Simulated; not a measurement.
# NbAl2 in the C11b ordering: lattice stability ahead of a resistivity run

The plan: relax NbAl2 in the C11b ordering, check its phonons, and, if the lattice is stable, compute its Eliashberg function and ρ(T).

Calculated with an electronic-structure code; DFT PBE, scalar-relativistic, plane waves, PAW.

The structure was built from a prototype and need not be the compound's stable phase.

### Step 1. Starting point

Symmetry: I4/mmm, No. 139, tetragonal system. Conventional cell: a = 3.243 Å, b = 3.243 Å, c = 9.730 Å, α = 90.00°, β = 90.00°, γ = 90.00°. Nearest to Nb lie 8 Al at 2.81 Å. Al has 4 Al at 2.81 Å and 4 Nb at 2.81 Å nearest. Farther neighbours are not listed.

### Step 2. Relaxing cell and atoms

The structure is brought to rest under this functional.

The input, input.yaml:

```yaml
crystal:
  lattice:
    - [3.24349, 0.0, 0.0]
    - [0.0, 3.24349, 0.0]
    - [1.62175, 1.62175, 4.86524]
  atoms:
    - { symbol: Nb, position: [0.0, 0.0, 0.0] }
    - { symbol: Al, position: [0.66666667, 0.66666667, 0.66666667] }
    - { symbol: Al, position: [0.33333333, 0.33333333, 0.33333333] }
kpoints:
  mp_grid: { grid: [10, 10, 10] }
hamiltonian:
  xc: pbe
scf:
  occupations: { method: gaussian, width: 0.1 }
output:
  forces: true
  stress: true
  eigenvalues: true
  write_density: true
  write_potential: true
  elf: true
  volumetric_format: npy
relax:
  adjacent_minimum: "off"
  f_tol: 0.005
  max_steps: 80
  cell: { stress_tol: 0.05 }
```

Started as:

```sh
> dft run input.yaml --threads 4 --pin off --max-ram 8192MiB --backend cpu --events-out ev --progress --plain --runs-dir out
```

Numbers of over 12 decimals in the logs are rounded to 6 here.

The program printed:

```text
Engine: dft, aarch64-unknown-linux-gnu
Pseudopotentials: kind: paw
Pseudopotential: Nb, paw, valence charge 13, recommended cutoff 420 eV (normal), Nb.paw
Pseudopotential: Al, paw, valence charge 3, recommended cutoff 420 eV (normal), Al.paw
Functional definition: PBE
  parameter kappa = 0.804
  parameter beta = 0.066725
  exchange = pbe_x(kappa = kappa, mu = beta*pi^2/3)
  correlation = pbe_c(beta = beta)
Crystal: 3 atoms, lattice volume = 51.183 Å³
Basis set: ecut = 420 eV, 989 PW (Γ), exchange–correlation on 48×48×72 points (8 copies of the dense FFT grid, shifted against one another)
Bands: 14, of which v1, the nominal top of the filled ones, is band 10 counted from 1 (9 counted from 0)
Symmetry: 16 space group operations
Space group: I4/mmm (ITA 139), of the structure as read, at distance tolerance 3.7e-5 Å
k-points: 102 of 1000
Non-local potential: Nb, projectors of the file, l = 0: 3, l = 1: 2, l = 2: 2, l = 3: 1
Non-local potential: Al, projectors of the file, l = 0: 2, l = 1: 2, l = 2: 1
PAW form: soft (Blöchl's): semilocal exchange-correlation on the pseudo side does not see the compensation charge
PAW one-centre angular grid: Nb, 590 points (default); XC on 64 Gauss nodes
PAW one-centre angular grid: Al, 110 points (default); XC on 64 Gauss nodes
Initial density: superposition of atomic densities (neutral atoms: chi_scale 0, normalization atom), corrected by the library's trained network
Initial wavefunctions: pseudopotential atomic-orbital guess
Functional: x = pbe(κ = 0.804, μ = 0.219515), c = pbe(β = 0.066725)
SCF iter   1: F=—  HF=-5627.615082 eV  |F-HF|=—  |Δ(HF+E_count)|=         —  Δρ=6.38e-3  dr2=6.37e-2  ethr=1.77e-3  ⟨swp⟩=5.3  Hψ=8351  notcnv=0
preconditioner: auto → Kerker (q_TF=auto, 2.313 Å⁻¹)  [metal: Δε(μ)=0.010 eV  Ē_g=5.706 eV  σ=0.100 eV  W_gap=0.05  n_scr=10 (ndim 8)  ℏωp=17.2 eV  f_vac=0.000  D(μ)=3.25/eV (n_scr^D=32)]
SCF iter   2: F=—  HF=-5627.605859 eV  |F-HF|=—  |Δ(HF+E_count)|=   9.22e-3  Δρ=2.39e-3  dr2=4.75e-3  ethr=3.35e-4  ⟨swp⟩=1.0  Hψ=2244  notcnv=0  defer=1
SCF iter   3: F=—  HF=-5627.605035 eV  |F-HF|=—  |Δ(HF+E_count)|=   8.24e-4  Δρ=1.14e-3  dr2=8.66e-4  ethr=2.50e-5  ⟨swp⟩=1.0  Hψ=1406  notcnv=0  defer=1
SCF iter   4: F=—  HF=-5627.604848 eV  |F-HF|=—  |Δ(HF+E_count)|=   1.87e-4  Δρ=2.15e-4  dr2=1.85e-5  ethr=4.56e-6  ⟨swp⟩=2.1  Hψ=2224  notcnv=0  defer=1
SCF iter   5: F=—  HF=-5627.604797 eV  |F-HF|=—  |Δ(HF+E_count)|=   5.05e-5  Δρ=2.81e-5  dr2=3.58e-7  ethr=9.75e-8  ⟨swp⟩=1.7  Hψ=1791  notcnv=0  defer=1
SCF iter   6: F=-5627.604797 eV  HF=-5627.604797 eV  |F-HF|=1.01e-8  |Δ(HF+E_count)|=   7.44e-8  Δρ=4.37e-6  dr2=1.39e-8  ethr=5.26e-10  ⟨swp⟩=8.5  Hψ=9110  notcnv=0
SCF 1 converged in 6 iterations: F = -5627.604797 eV  dr2 = 1.39e-8
  greatest PAW one-centre occupation: 0.998 electrons in one spin orbital (limit 2), on the Nb atom at site 0 (counted from 0), in its partial waves of l = 0
relax step   1: F+E_penalty+E_count = -5627.60479712 eV  Δ(F+E_penalty+E_count) = +0.000e0 eV  max|allowed force component| = 3.706e-1 eV/Å  Δτ_max = 0.0000 Å  P = -2.668 GPa  Ω = 51.183 Å³  (6 SCF iters, dr2 threshold 1.00e-7 eV, accepted)
Crystal: 3 atoms, lattice volume = 48.750 Å³
Basis set: ecut = 420 eV, 925 PW (Γ), exchange–correlation on 48×48×72 points (8 copies of the dense FFT grid, shifted against one another)
Initial density: handed on by an earlier stage of this run
Initial wavefunctions: those handed on with the density
iter 1 solved again at ethr=7.07e-4 eV; its pass at ethr=3.10e-3 eV (dr2=1.34e-1 eV) is discarded
SCF iter   1: F=—  HF=-5627.682073 eV  |F-HF|=—  |Δ(HF+E_count)|=         —  Δρ=9.57e-3  dr2=1.33e-1  ethr=7.07e-4  ⟨swp⟩=1.0  Hψ=9439  notcnv=0
preconditioner: auto → Kerker (q_TF=auto, 2.332 Å⁻¹)  [metal: Δε(μ)=0.041 eV  Ē_g=5.939 eV  σ=0.100 eV  W_gap=0.22  n_scr=10 (ndim 8)  ℏωp=17.6 eV  f_vac=0.000  D(μ)=1.75/eV (n_scr^D=12)]
SCF iter   2: F=—  HF=-5627.662816 eV  |F-HF|=—  |Δ(HF+E_count)|=   1.93e-2  Δρ=3.91e-3  dr2=1.42e-2  ethr=7.00e-4  ⟨swp⟩=2.0  Hψ=1651  notcnv=0
SCF iter   3: F=—  HF=-5627.660900 eV  |F-HF|=—  |Δ(HF+E_count)|=   1.92e-3  Δρ=1.40e-3  dr2=1.34e-3  ethr=7.45e-5  ⟨swp⟩=1.0  Hψ=1433  notcnv=0
SCF iter   4: F=—  HF=-5627.660697 eV  |F-HF|=—  |Δ(HF+E_count)|=   2.03e-4  Δρ=2.03e-4  dr2=2.49e-5  ethr=7.06e-6  ⟨swp⟩=2.5  Hψ=2125  notcnv=0
SCF iter   5: F=—  HF=-5627.660648 eV  |F-HF|=—  |Δ(HF+E_count)|=   4.86e-5  Δρ=3.88e-5  dr2=1.09e-6  ethr=1.31e-7  ⟨swp⟩=2.3  Hψ=1847  notcnv=0
SCF iter   6: F=-5627.660648 eV  HF=-5627.660648 eV  |F-HF|=9.08e-10  |Δ(HF+E_count)|=   1.16e-7  Δρ=5.77e-6  dr2=1.27e-8  ethr=1.58e-9  ⟨swp⟩=8.2  Hψ=9115  notcnv=0
SCF 2 converged in 6 iterations: F = -5627.660648 eV  dr2 = 1.27e-8
relax step   2: F+E_penalty+E_count = -5627.66064803 eV  Δ(F+E_penalty+E_count) = -5.585e-2 eV  max|allowed force component| = 2.588e-2 eV/Å  Δτ_max = 0.0611 Å  P = +2.285 GPa  Ω = 48.750 Å³  energy of the carried Pulay correction = +7.794e-4 eV  (6 SCF iters, dr2 threshold 3.00e-7 eV, accepted)
Crystal: 3 atoms, lattice volume = 49.843 Å³
Basis set: ecut = 420 eV, 997 PW (Γ), exchange–correlation on 48×48×72 points (8 copies of the dense FFT grid, shifted against one another)
iter 1 solved again at ethr=4.94e-6 eV; its pass at ethr=3.10e-3 eV (dr2=9.38e-4 eV) is discarded
SCF iter   1: F=—  HF=-5627.667426 eV  |F-HF|=—  |Δ(HF+E_count)|=         —  Δρ=1.25e-3  dr2=1.13e-3  ethr=4.94e-6  ⟨swp⟩=2.0  Hψ=9332  notcnv=0
preconditioner: auto → Kerker (q_TF=auto, 2.323 Å⁻¹)  [metal: Δε(μ)=0.011 eV  Ē_g=5.791 eV  σ=0.100 eV  W_gap=0.06  n_scr=10 (ndim 8)  ℏωp=17.4 eV  f_vac=0.000  D(μ)=2.19/eV (n_scr^D=20)]
SCF iter   2: F=—  HF=-5627.667203 eV  |F-HF|=—  |Δ(HF+E_count)|=   2.23e-4  Δρ=7.14e-4  dr2=2.00e-4  ethr=4.94e-6  ⟨swp⟩=1.5  Hψ=1540  notcnv=0
SCF iter   3: F=—  HF=-5627.667102 eV  |F-HF|=—  |Δ(HF+E_count)|=   1.01e-4  Δρ=2.45e-4  dr2=3.06e-5  ethr=1.05e-6  ⟨swp⟩=1.0  Hψ=1428  notcnv=0
SCF iter   4: F=—  HF=-5627.667096 eV  |F-HF|=—  |Δ(HF+E_count)|=   6.43e-6  Δρ=4.64e-5  dr2=1.08e-6  ethr=1.61e-7  ⟨swp⟩=1.1  Hψ=1456  notcnv=0
SCF iter   5: F=-5627.667096 eV  HF=-5627.667096 eV  |F-HF|=5.80e-9  |Δ(HF+E_count)|=   4.00e-7  Δρ=6.01e-6  dr2=1.18e-8  ethr=1.58e-9  ⟨swp⟩=8.2  Hψ=8901  notcnv=0
SCF 3 converged in 5 iterations: F = -5627.667096 eV  dr2 = 1.18e-8
relax step   3: F+E_penalty+E_count = -5627.66709563 eV  Δ(F+E_penalty+E_count) = -6.448e-3 eV  max|allowed force component| = 1.049e-1 eV/Å  Δτ_max = 0.0019 Å  P = -0.661 GPa  Ω = 49.843 Å³  energy of the carried Pulay correction = +4.246e-4 eV  (5 SCF iters, dr2 threshold 3.00e-7 eV, accepted)
[...]
relax step   4: F+E_penalty+E_count = -5627.66857244 eV  Δ(F+E_penalty+E_count) = -1.477e-3 eV  max|allowed force component| = 4.164e-3 eV/Å  Δτ_max = 0.0099 Å  P = -0.120 GPa  Ω = 49.674 Å³  energy of the carried Pulay correction = +4.791e-4 eV  (5 SCF iters, dr2 threshold 3.00e-7 eV, accepted)
[...]
relax step   5: F+E_penalty+E_count = -5627.66868657 eV  Δ(F+E_penalty+E_count) = -1.141e-4 eV  max|allowed force component| = 2.686e-3 eV/Å  Δτ_max = 0.0004 Å  P = +0.083 GPa  Ω = 49.587 Å³  energy of the carried Pulay correction = +5.069e-4 eV  (4 SCF iters, dr2 threshold 9.33e-8 eV, accepted)
[...]
relax step   6: F+E_penalty+E_count = -5627.66868138 eV  Δ(F+E_penalty+E_count) = +5.191e-6 eV  max|allowed force component| = 8.840e-4 eV/Å  Δτ_max = 0.0005 Å  P = -0.028 GPa  Ω = 49.634 Å³  energy of the carried Pulay correction = +4.920e-4 eV  (4 SCF iters, dr2 threshold 2.20e-8 eV, accepted)
Basis set: ecut = 420 eV, 981 PW (Γ), exchange–correlation on 48×48×80 points (8 copies of the dense FFT grid, shifted against one another)
Initial wavefunctions: pseudopotential atomic-orbital guess (no wavefunctions were taken with the density)
iter 1 solved again at ethr=3.93e-8 eV; its pass at ethr=3.10e-3 eV (dr2=7.47e-6 eV) is discarded
SCF iter   1: F=—  HF=-5627.668584 eV  |F-HF|=—  |Δ(HF+E_count)|=         —  Δρ=7.15e-5  dr2=2.52e-7  ethr=3.93e-8  ⟨swp⟩=3.0  Hψ=11803  notcnv=0
preconditioner: auto → Kerker (q_TF=auto, 2.325 Å⁻¹)  [metal: Δε(μ)=0.020 eV  Ē_g=5.818 eV  σ=0.100 eV  W_gap=0.11  n_scr=10 (ndim 8)  ℏωp=17.5 eV  f_vac=0.000  D(μ)=2.24/eV (n_scr^D=24)]
SCF iter   2: F=—  HF=-5627.668564 eV  |F-HF|=—  |Δ(HF+E_count)|=   1.98e-5  Δρ=3.70e-5  dr2=6.55e-8  ethr=1.32e-9  ⟨swp⟩=2.6  Hψ=2403  notcnv=0
SCF iter   3: F=—  HF=-5627.668564 eV  |F-HF|=—  |Δ(HF+E_count)|=   4.24e-7  Δρ=1.71e-6  dr2=4.25e-10  ethr=3.45e-10  ⟨swp⟩=3.0  Hψ=2494  notcnv=0
SCF iter   4: F=-5627.668564 eV  HF=-5627.668564 eV  |F-HF|=5.46e-12  |Δ(HF+E_count)|=  6.15e-10  Δρ=2.54e-7  dr2=2.50e-11  ethr=1.00e-12  ⟨swp⟩=5.6  Hψ=6064  notcnv=0
SCF 7 converged in 4 iterations: F = -5627.668564 eV  dr2 = 2.50e-11
relax step   7: F+E_penalty+E_count = -5627.66856442 eV  Δ(F+E_penalty+E_count) = +1.170e-4 eV  max|allowed force component| = 8.320e-4 eV/Å  Δτ_max = 0.0000 Å  P = -0.033 GPa  Ω = 49.634 Å³  stress off target by 4.33e-2 GPa  SCF on the basis re-selected at this cell (its energy is not comparable with the rows above)  (4 SCF iters)
basis re-selected at this cell: Δ(F+E_penalty+E_count) = +1.170e-4 eV, ΔP = -0.005 GPa vs the last step (what re-selecting the basis moved, of the pressure what is left beyond the Pulay correction that the steps carried, after the strain that the cell walked since its last selection, with what the two solves' SCF thresholds leave and, on support functions, any second-order correction that the steps lacked; it is no measure of the basis error at this ecutwfc). The dense FFT grid was sized anew with the basis: this SCF ran on 24×24×40 points, the steps before it on 24×24×36, so part of this shift can come from that change (see relax.cell in the input reference). [rest of the remark cut]
SCF converged after 4 iterations
Free energy (F): -5627.668564 eV
Harris-Foulkes:  -5627.668564 eV  (|F-HF|=5.46e-12)
Internal energy: -5627.657345 eV  (E = F + TS)
E sigma→0 (E₀):  -5627.662955 eV
Entropy (-TS):   -0.011220 eV (-3.740 meV/atom)
Fermi energy:    11.838673 eV
--- Per-component energies (eV) ---
  E_band       = -108.491380
  E_kinetic    = 440.276645
  E_local      = -1135.970956  (includes V_loc(G=0)·N_el)
  E_nonlocal   = 140.782487
  E_hartree    = 416.249797
  E_xc         = -255.249005
  E_vxc        = -271.157332  (∫ρ·V_xc dr)
  E_paw        = -4008.328757  (= ΣΔE_a)
  E_vpaw       = -114.921860  (= ΣTr[D̂ρ^β])
  E_aug_tail   = 0.000002  (compensation charges beyond the density's cutoff)
  E_ewald      = -1225.417559
  E_smearing   = -0.011220  (= −TS)
  E_closure    = -0.000000  (closes the sum)
  Σ components = -5627.668564   (vs F -5627.668564, Δ=0.00e0)
--- Forces (eV/Å), atoms counted from 1 ---
  atom   1  Nb     0.00000000     0.00000000     0.00000000
  atom   2  Al    -0.00000000    -0.00000000    -0.00083204
  atom   3  Al     0.00000000     0.00000000     0.00083204
  max |Σ_I F_I| component: 0.00e0 eV/Å
--- Stress (GPa, compression-positive) ---
       -0.043320       0.000000       0.000000
        0.000000      -0.043320       0.000000
        0.000000       0.000000      -0.013408
  P = ⅓ Tr σ = -0.0333 GPa (-0.333 kbar)
--- Band table (eV; the first three rows and the last of 102) ---
  k-point 0: bands = [... 6 lower, 8.2203, 9.7825, 12.2114, 12.2114, 14.0676, 14.3793, 16.3187, 17.7460]
  k-point 1: bands = [... 6 lower, 8.6513, 9.7723, 12.2474, 12.2474, 14.0491, 14.3806, 16.4090, 17.3069]
  k-point 2: bands = [... 6 lower, 9.2615, 9.7461, 12.3486, 12.3486, 14.0339, 14.3838, 16.6414, 16.6414]
  k-point 101: bands = [... 6 lower, 8.2980, 9.4135, 10.5636, 11.1070, 11.3052, 13.3669, 15.0137, 15.7972]
--- Relaxed structure (6 steps of the walk, 6 accepted, 1 SCFs on fresh bases) ---
  F+E_penalty+E_count = -5627.66856442 eV   max|allowed force component| = 8.320e-4 eV/Å   (the final SCF, on the basis selected at the relaxed cell)
  cell:  # Å, volume = 49.6337 Å³
    - [3.137782, -4.1426331372156087e-13, -1.6123468553555934e-6]
    - [-4.1426331380374e-13, 3.137782, -1.6123468553538872e-6]
    - [1.568893, 1.568893, 5.041171]
  atoms:
    - { symbol: Nb, position: [0, 0, 0] }
    - { symbol: Al, position: [0.672101, 0.672101, 0.655798] }
    - { symbol: Al, position: [0.327899, 0.327899, 0.344202] }
```

Elapsed: 8.8 s, on 4 threads of Arm Neoverse V1, shared host; peak memory 0.4 GiB; 33 s of CPU time.

Relaxation path:

```
step  energy less that of the first step (eV)  largest force component (eV/Å)  pressure (GPa)  volume (Å³)
   1                                   0.0000                          0.3706           -2.67        51.18
   2                                  -0.0559                          0.0259            2.28        48.75
   3                                  -0.0623                          0.1049           -0.66        49.84
   4                                  -0.0638                          0.0042           -0.12        49.67
   5                                  -0.0639                          0.0027            0.08        49.59
   6                                  -0.0639                          0.0009           -0.03        49.63
  7*                                  -0.0638                          0.0008           -0.03        49.63
```

Relaxation steps marked * repeat the geometry before them on a plane-wave basis chosen anew for their cell, so energy and pressure can jump there.

The run keeps the 16 symmetry operations that it works with, so distortions that break them were not tested.

```csv
"conventional cell, symmetrised",before,after,change
a (Å),3.243,3.138,-3.3 %
b (Å),3.243,3.138,-3.3 %
c (Å),9.730,10.082,+3.6 %
volume (Å³/atom),17.06,16.54,-3.0 %
```

The atoms that moved most (Å, as changes of fractional coordinates times the final cell):

| atom | dx | dy | dz | length |
| --- | --- | --- | --- | --- |
| Al3 | 0.000 | 0.000 | 0.055 | 0.055 |
| Al2 | 0.000 | 0.000 | -0.055 | 0.055 |

The relaxed structure:

```xyz
3
Lattice="3.1378 0.0000 0.0000 0.0000 3.1378 0.0000 1.5689 1.5689 5.0412" Properties=species:S:1:pos:R:3 pbc="T T T"
Nb    0.0000    0.0000    0.0000
Al    3.1378    3.1378    3.3060
Al    1.5689    1.5689    1.7352
```

This step gave:

```yaml
pressure: -0.03335 GPa
volume_per_atom: 16.54 Å³
metallic_on_mesh: yes
gap_on_the_k_mesh: 0 eV
```

Electrostatic potential energy in the ac plane of the conventional cell at fractional y = 0.000, with atoms of Nb and Al within 0.2 Å of it. With pseudopotentials it is smooth inside the atoms' cores, unlike the true potential.

Ten even steps from '0' (-54 eV) to '9' (13 eV), each cell a mean:
```
00147999986300
33578999998643
88999999999988
99999999999999
99999999999999
88899999999988
77778999998777
98778999997788
87778999998778
77889999999877
99999999999999
99999999999999
99999999999999
88999999999998
77789999998777
88778999997778
88778999997778
77789999998877
99999999999999
99999999999999
99999999999999
77889999999877
11368999997521
00036899986200
```
Columns run along a (3.1 Å; values clipped at the 3rd and 97th percentile), rows up along c (10.1 Å), edges of the conventional cell, whose origin can differ from the input's. Atoms in or near the plane, at fractional coordinates: Nb at (0.00, 0.00), Al at (0.00, 0.33), Al at (0.00, 0.67).

ELF in the ac plane of the conventional cell at fractional y = 0.000, with atoms of Nb and Al within 0.2 Å of it. It is the smooth field of the valence electrons, not physical close to the nuclei.

Ten even steps from '0' (0.06) to '9' (0.74), each cell a mean:
```
78985345436998
88642356533478
22224577653222
44556677765544
88776655566788
78876544456788
01246554555420
10036666665200
00258877887410
45788877788865
77776666666777
66555555555556
66655555555566
77777766677877
22578887888742
10047777776300
10035655565200
33566544456643
88876554556788
77766666666677
23345677765432
44323567642234
99863356434799
36996344337995
```
Columns run along a (3.1 Å), rows up along c (10.1 Å), edges of the conventional cell, whose origin can differ from the input's. Atoms in or near the plane, at fractional coordinates: Nb at (0.00, 0.00), Al at (0.00, 0.33), Al at (0.00, 0.67).

Valence density in the ac plane of the conventional cell at fractional y = 0.000, with atoms of Nb and Al within 0.2 Å of it. It is the smooth field of the valence electrons, not physical close to the nuclei.

Ten steps, logarithmic in the rise over the least value, from '_' (0.1 e/Å³) to '@' (5.0 e/Å³), each cell a mean:
```
@@@@@@##++==------==**%%@@@@
%%%%##++==----------==**##%%
====------::::::::::------==
::::::::::::::::::::::::::::
::::::::::::::::::::::::::::
::--::::::::::::::::::::--::
....::::::::::::::::::::::..
____..::::::::::::::::::____
__..::::----::::::----::..__
::::--------::::::--------::
::::::::::----------::::::::
::::::::::--------::::::::::
::::::::::--------::::::::::
----------------------------
::::::------::::::------::::
____..::--::::::::--::::..__
____..::::::::::::::::::..__
::::::::::::::::::::::::::::
----::::::::::::::::::::::--
::::::::::::::::::::::::::::
----::::::::::::::::::::::--
++++==------::::::----==++++
@@@@%%**++--------==++##%%@@
@@@@@@%%**==------==**%%@@@@
```
Columns run along a (3.1 Å), rows up along c (10.1 Å), edges of the conventional cell, whose origin can differ from the input's. Atoms in or near the plane, at fractional coordinates: Nb at (0.00, 0.00), Al at (0.00, 0.33), Al at (0.00, 0.67).

The largest force is now 8.3e-4 eV/Å and the largest stress component 0.043 GPa.

### Step 3. Relaxing tightly for phonons

Residual forces and stress shift phonon frequencies, so the cell is relaxed again, with tight thresholds and the mesh and smearing of this input.

The input, input.yaml:

```yaml
crystal:
  lattice:
    - [3.1377817658, 0.0, -1.6123e-06]
    - [0.0, 3.1377817658, -1.6123e-06]
    - [1.5688934733, 1.5688934733, 5.0411710482]
  atoms:
    - { symbol: Nb, position: [0.0, 0.0, 0.0] }
    - { symbol: Al, position: [0.6721011349, 0.6721011349, 0.6557977302] }
    - { symbol: Al, position: [0.3278988651, 0.3278988651, 0.3442022698] }
kpoints:
  mp_grid: { grid: [10, 10, 10] }
hamiltonian:
  xc: pbe
scf:
  occupations: { method: methfessel_paxton, width: 0.2 }
output:
  forces: true
  stress: true
  eigenvalues: true
relax:
  adjacent_minimum: "off"
  f_tol: 0.001
  max_steps: 60
  cell: { stress_tol: 0.01 }
```

The program printed:

```text
[the first part of the log is left out]
  E_vxc        = -271.175490  (∫ρ·V_xc dr)
  E_paw        = -4008.329019  (= ΣΔE_a)
  E_vpaw       = -114.922913  (= ΣTr[D̂ρ^β])
  E_aug_tail   = 0.000002  (compensation charges beyond the density's cutoff)
  E_ewald      = -1225.381387
  E_smearing   = 0.001599  (= −TS)
  E_closure    = 0.000000  (closes the sum)
  Σ components = -5627.662278   (vs F -5627.662278, Δ=0.00e0)
--- Forces (eV/Å), atoms counted from 1 ---
  atom   1  Nb     0.00000000     0.00000000     0.00000000
[...]
0.000000       0.000000       0.009640
  P = ⅓ Tr σ = 0.0037 GPa (0.037 kbar)
--- Band table (eV; the first three rows and the last of 102) ---
[...]
--- Relaxed structure (3 steps of the walk, 3 accepted, 1 SCFs on fresh bases) ---
[...]
cell:  # Å, volume = 49.6124 Å³
    - [3.136354, -4.140505063823812e-13, -1.6115887033637e-6]
    - [-4.1405050638234635e-13, 3.136354, -1.6115887033636274e-6]
    - [1.568179, 1.568179, 5.043592]
  atoms:
    - { symbol: Nb, position: [0, 0, 0] }
    - { symbol: Al, position: [0.672079, 0.672079, 0.655842] }
    - { symbol: Al, position: [0.327921, 0.327921, 0.344158] }
```

It took 4.8 s on 4 threads; peak memory 0.39 GiB.

Little changed from the start: no atom moved by 0.005 Å and no cell edge by 0.1 %.

Numbers from this step:

```yaml
pressure: 0.003715 GPa
```

The largest force is now 4.5e-4 eV/Å and the largest stress component 0.0096 GPa, small enough for phonons.

[end of part 1 of 3]

[Logs are printed without paths, hosts, clocks, repeated set-up lines and the standing remarks that a program may print on its own settings, such as how far it seeks lower states.]

[Hosts, paths, dates, database ids (printed as entryN), source tags and the programs' standing remarks are cut or masked in the printed files.]
